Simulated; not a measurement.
# Thickness series of a CoSi2/CaF2/CoSi2 junction, part 6 of 6

How fast does the current through CoSi2/CaF2/CoSi2 fall with each added layer? Both electrodes are CoSi2 fluorite(111) turned by 180 degrees (type B); the barrier is CaF2 fluorite(111) (whole trilayers). In the first transport cell, after relaxation, the nearest pair of electrode and barrier is Si–F at 2.73 Å, along the normal, too long for a bond, at the lower face and Si–F at 2.73 Å, along the normal, too long for a bond, at the upper one. A gap without bonds adds to the barrier. All share a net of side 3.79 Å, which strains the lower electrode by +0.0 % and the barrier by -2.7 %, against typed lattice constants near PBE's. The first steps treat the bulk electrodes alone.

PBE DFT, plane waves, PAW files (the session's first sound run).

So far, transmission at the Fermi level (a spin, zone mean): step 4 (the open system: T(E)) 2.0e-7; step 5 (conductance, atomic planes in the barrier 6, gap between the electrodes 10.38 Å) 1.8e-5; step 6 (conductance, 61 atoms) 2.7e-7; step 7 (conductance on a fine mesh, atomic planes in the barrier 12, gap between the …) 2.9e-9.

### 9. Conductance, atomic planes in the barrier 21, gap between the electrodes 26.72 Å

Level of this step: PBE DFT, plane waves, PAW files; ballistic transmission by layer matching between semi-infinite leads.

System of this step: CoSi2/CaF2/CoSi2. The cell holds 73 atoms: 18 Co, 34 Si, 14 F and 7 Ca. Its edges and angles: a = 3.790 Å, b = 3.790 Å, c = 91.542 Å, α = 90.0°, β = 90.0°, γ = 120.0°. Regions: left electrode, 26 atoms (9 Co and 17 Si); barrier, 21 atoms (14 F and 7 Ca); right electrode, 26 atoms (17 Si and 9 Co). Vacuum lies along c.

Barrier layers are added or taken out in the middle, and the relaxed faces stay.

input.yaml

```yaml
crystal:
  lattice:
    - [3.79, 0.0, 0.0]
    - [-1.895, 3.2822362803, 0.0]
    - [0.0, 0.0, 91.5422896606]
  atoms:
    - { symbol: Co, position: [0.33333333, 0.66666667, 0.0764673904] }
    - { symbol: Si, position: [0.0, 0.0, 0.0848899743] }
    - { symbol: Si, position: [0.33333333, 0.66666667, 0.1018175936] }
    - { symbol: Co, position: [0.0, 0.0, 0.1102401775] }
    - { symbol: Si, position: [0.66666667, 0.33333333, 0.1186627614] }
    - { symbol: Si, position: [0.0, 0.0, 0.1355903808] }
    - { symbol: Co, position: [0.66666667, 0.33333333, 0.1440129647] }
    - { symbol: Si, position: [0.33333333, 0.66666667, 0.1524355486] }
    - { symbol: Si, position: [0.66666667, 0.33333333, 0.169363168] }
    - { symbol: Co, position: [0.33333333, 0.66666667, 0.1777857519] }
    - { symbol: Si, position: [0.0, 0.0, 0.1862083357] }
    - { symbol: Si, position: [0.33333333, 0.66666667, 0.2031359551] }
    - { symbol: Co, position: [0.0, 0.0, 0.211558539] }
    - { symbol: Si, position: [0.66666667, 0.33333333, 0.2199811229] }
    - { symbol: Si, position: [0.0, 0.0, 0.2369087423] }
    - { symbol: Co, position: [0.66666667, 0.33333333, 0.2453313262] }
    - { symbol: Si, position: [0.33333333, 0.66666667, 0.2537539101] }
    - { symbol: Si, position: [0.66666667, 0.33333333, 0.2706815294] }
    - { symbol: Co, position: [0.33333333, 0.66666667, 0.2791041133] }
    - { symbol: Si, position: [0.0, 0.0, 0.2875266972] }
    - { symbol: Si, position: [0.33333333, 0.66666667, 0.3044543166] }
    - { symbol: Co, position: [0.0, 0.0, 0.3128769005] }
    - { symbol: Si, position: [0.66666667, 0.33333333, 0.3212994844] }
    - { symbol: Si, position: [0.0, 0.0, 0.3382271037] }
    - { symbol: Co, position: [0.66666667, 0.33333333, 0.3466496876] }
    - { symbol: Si, position: [0.33333333, 0.66666667, 0.3540416591] }
    - { symbol: F, position: [0.33333333, 0.66666667, 0.3838126346] }
    - { symbol: Ca, position: [0.66666667, 0.33333333, 0.3928713329] }
    - { symbol: F, position: [0.0, 0.0, 0.4020579236] }
    - { symbol: F, position: [0.66666667, 0.33333333, 0.419389711] }
    - { symbol: Ca, position: [0.0, 0.0, 0.4285790187] }
    - { symbol: F, position: [0.33333333, 0.66666667, 0.4377683784] }
    - { symbol: F, position: [0.0, 0.0, 0.4551001459] }
    - { symbol: Ca, position: [0.33333333, 0.66666667, 0.4642894536] }
    - { symbol: F, position: [0.66666667, 0.33333333, 0.4734788133] }
    - { symbol: F, position: [0.33333333, 0.66666667, 0.4908105808] }
    - { symbol: Ca, position: [0.66666667, 0.33333333, 0.4999998885] }
    - { symbol: F, position: [0.0, 0.0, 0.5091892482] }
    - { symbol: F, position: [0.66666667, 0.33333333, 0.5265210157] }
    - { symbol: Ca, position: [0.0, 0.0, 0.5357103234] }
    - { symbol: F, position: [0.33333333, 0.66666667, 0.5448996831] }
    - { symbol: F, position: [0.0, 0.0, 0.5622314506] }
    - { symbol: Ca, position: [0.33333333, 0.66666667, 0.5714207583] }
    - { symbol: F, position: [0.66666667, 0.33333333, 0.580610118] }
    - { symbol: F, position: [0.33333333, 0.66666667, 0.5979418855] }
    - { symbol: Ca, position: [0.66666667, 0.33333333, 0.6071284796] }
    - { symbol: F, position: [0.0, 0.0, 0.6161870996] }
    - { symbol: Si, position: [0.0, 0.0, 0.645958337] }
    - { symbol: Co, position: [0.66666667, 0.33333333, 0.6533503124] }
    - { symbol: Si, position: [0.33333333, 0.66666667, 0.6617728963] }
    - { symbol: Si, position: [0.66666667, 0.33333333, 0.6787005156] }
    - { symbol: Co, position: [0.33333333, 0.66666667, 0.6871230995] }
    - { symbol: Si, position: [0.0, 0.0, 0.6955456834] }
    - { symbol: Si, position: [0.33333333, 0.66666667, 0.7124733028] }
    - { symbol: Co, position: [0.0, 0.0, 0.7208958867] }
    - { symbol: Si, position: [0.66666667, 0.33333333, 0.7293184706] }
    - { symbol: Si, position: [0.0, 0.0, 0.7462460899] }
    - { symbol: Co, position: [0.66666667, 0.33333333, 0.7546686738] }
    - { symbol: Si, position: [0.33333333, 0.66666667, 0.7630912577] }
    - { symbol: Si, position: [0.66666667, 0.33333333, 0.7800188771] }
    - { symbol: Co, position: [0.33333333, 0.66666667, 0.788441461] }
    - { symbol: Si, position: [0.0, 0.0, 0.7968640449] }
    - { symbol: Si, position: [0.33333333, 0.66666667, 0.8137916643] }
    - { symbol: Co, position: [0.0, 0.0, 0.8222142481] }
    - { symbol: Si, position: [0.66666667, 0.33333333, 0.830636832] }
    - { symbol: Si, position: [0.0, 0.0, 0.8475644514] }
    - { symbol: Co, position: [0.66666667, 0.33333333, 0.8559870353] }
    - { symbol: Si, position: [0.33333333, 0.66666667, 0.8644096192] }
    - { symbol: Si, position: [0.66666667, 0.33333333, 0.8813372386] }
    - { symbol: Co, position: [0.33333333, 0.66666667, 0.8897598225] }
    - { symbol: Si, position: [0.0, 0.0, 0.8981824064] }
    - { symbol: Si, position: [0.33333333, 0.66666667, 0.9151100257] }
    - { symbol: Co, position: [0.0, 0.0, 0.9235326096] }
kpoints:
  mp_grid: { grid: [8, 8, 1] }
scf:
  occupations: { method: fermi_dirac, width: 0.1 }
  max_iter: 150
hamiltonian:
  xc: pbe
output:
  transmission:
    kmesh: [24, 24]
    e_range: [-0.26, 0.27]
    de: 0.0375
    leads: [[11, 14], [59, 62]]
```

Launch:

```bash
$ dft run input.yaml --threads 8 --pin off --max-ram 24576MiB --backend cpu --events-out ev --progress --plain --runs-dir out
```

Numbers of over 12 decimals in the logs are rounded to 6 here.

What it wrote:

```text
[...]
Crystal: 73 atoms, lattice volume = 1138.756 Å³
Basis set: ecut = 420 eV, 22313 PW (Γ)
Bands: 378, of which v1, the nominal top of the filled ones, is band 305 counted from 1 (304 counted from 0)
Symmetry: 12 space group operations
[...]
k-points: 10 of 64
[...]
channels       : 1.307292e0 a spin
[...]
slowest decay  : 0.0874 /Å at (0.3333, 0.2083)
[...]
filled         : 10.8 meV over the level at which it is neutral
    channels       : 1.307292e0 a spin
[...]
slowest decay  : 0.0874 /Å at (0.3333, 0.2083)
  junction   : crystal 0 to crystal 1, 20.91 to 70.63 Å
    transmission   : 3.115651e-14 a spin
[...]
resistance     : 5.1452e10 Ω µm² beyond half of each lead's own
[key lines of the parts left out:]
SCF converged after 12 iterations
Free energy (F): -137984.965414 eV
Fermi energy:    8.717101 eV
```

Elapsed: 3.6 min, on 8 threads of Arm Neoverse V2, shared host; peak memory 14 GiB; 24 min of CPU time.

G = 19.4 S/m² (1/G = 5.1e10 Ω µm²), 0.024 times the step before of this kind. Apart from band edges and resonances, the largest error estimate is 15 %, from the mesh across the current. For edges and narrow resonances that could lie between the energies solved the program puts 64 %, while dropping every other energy moves G by 0 %. In the worse lead the potential repeats within 7.2 meV, which the program lets pass.

### 10. The series together

Times are for 8 threads of Arm Neoverse V2, shared host. The series side by side:

| no. | gap between the electrodes (Å) | junction conductance (S/m²) | resistance-area product beyond the leads (Ω um²) | time | memory (GiB) |
| --- | --- | --- | --- | --- | --- |
| 1 | 10.38 | 1.12e10 | 89.22 | 2.6 min | 11 |
| 2 | 13.65 | 1.46e8 | 6836 | 2.8 min | 12 |
| 3 | 16.92 | 1777300 | 562650 | 2.9 min | 13 |
| 4 | 23.45 | 801.3 | 1.25e9 | 3.3 min | 14 |
| 5 | 26.72 | 19.44 | 5.15e10 | 3.6 min | 14 |

The runs together. Table of transmission, zone mean by energy, zero at the Fermi level:

| energy (eV) | 10.38 | 13.65 | 16.92 | 23.45 | 26.72 |
| --- | --- | --- | --- | --- | --- |
| -0.260 | 1.9e-5 | 1.8e-7 | 1.9e-9 | 7.5e-13 | 1.7e-14 |
| -0.223 | 2.1e-5 | 1.9e-7 | 2.1e-9 | 8.1e-13 | 1.9e-14 |
| -0.185 | 2.4e-5 | 2.1e-7 | 2.2e-9 | 8.7e-13 | 2.0e-14 |
| -0.147 | 1.9e-5 | 2.0e-7 | 2.3e-9 | 9.4e-13 | 2.2e-14 |
| -0.110 | 1.9e-5 | 2.1e-7 | 2.4e-9 | 1.0e-12 | 2.4e-14 |
| -0.072 | 1.9e-5 | 2.4e-7 | 2.6e-9 | 1.1e-12 | 2.6e-14 |
| -0.035 | 1.8e-5 | 2.4e-7 | 2.7e-9 | 1.2e-12 | 2.9e-14 |
| 0.003 | 1.8e-5 | 2.7e-7 | 2.9e-9 | 1.3e-12 | 3.1e-14 |
| 0.040 | 1.5e-5 | 1.8e-7 | 2.9e-9 | 1.4e-12 | 3.4e-14 |
| 0.077 | 1.6e-5 | 1.9e-7 | 3.1e-9 | 1.5e-12 | 3.7e-14 |
| 0.115 | 1.6e-5 | 2.0e-7 | 3.4e-9 | 1.6e-12 | 4.1e-14 |
| 0.152 | 1.5e-5 | 2.0e-7 | 3.5e-9 | 1.8e-12 | 4.5e-14 |
| 0.190 | 1.4e-5 | 1.9e-7 | 3.6e-9 | 1.9e-12 | 4.9e-14 |
| 0.228 | 1.3e-5 | 2.0e-7 | 3.8e-9 | 2.1e-12 | 5.4e-14 |
| 0.265 | 1.4e-5 | 2.1e-7 | 4.2e-9 | 2.3e-12 | 5.9e-14 |

### 11. Decay with thickness

This step: Fit of the logarithm of the conductance against the barrier's thickness, from PBE DFT, plane waves, PAW files.

No new run: the logarithm is fitted against the thickness.

This step gave:

| Item | Value |
| --- | --- |
| decay constant of the conductance | 1.23 Å⁻¹ |
| r.m.s. misfit of ln G | 0.25 |

From the end points alone, β = ln(1.12e+10 / 19.4) / 16.34 Å = 20.17 / 16.34 Å = 1.23 Å⁻¹. One end point carries an error estimate of 46 %; a factor of 1.5 on it would move β by 0.02 Å⁻¹.

### 12. What came out

```yaml
1_g_at_10p4_a_gap: 89.2 Ω um²
1_g_at_26p7_a_gap: 5.1e10 Ω um²
decay_constant_beta: 1.23 Å⁻¹
```

A fit of ln G against d gives β = 1.2 Å⁻¹, and step by step the slopes are 1.33, 1.35, 1.18 and 1.14 Å⁻¹. They agree within a fifth, so G falls as one exponential, by a factor of ten every 1.9 Å. At the Fermi level the layers of the barrier in the wide-window run (9 planes) hold from 2.1e-4 to 0.035 states an eV and atom. A semilocal functional narrows gaps, which tends to make the decay too slow. For band edges and narrow resonances between the energies solved the program's estimate reaches 64 %, so such features can't be ruled out. The program's largest other error estimate on these conductances is 281 %, from the leads' potential steps, in the run that gave 1.5e8 S/m², so that value may be off by a large factor, and what is derived from it shares the doubt. No spin-orbit coupling, phonons, disorder or image charges enter; the interfaces are ordered, one cell wide and lattice-matched by strain. Semilocal gaps are too small, which can bring a band edge of the barrier nearer to the Fermi level than it is.

[Logs are printed without paths, hosts, clocks, repeated set-up lines and the standing remarks that a program may print on its own settings, such as how far it seeks lower states.]

[Hosts, paths, dates, database ids (printed as entryN), source tags and the programs' standing remarks are cut or masked in the printed files.]
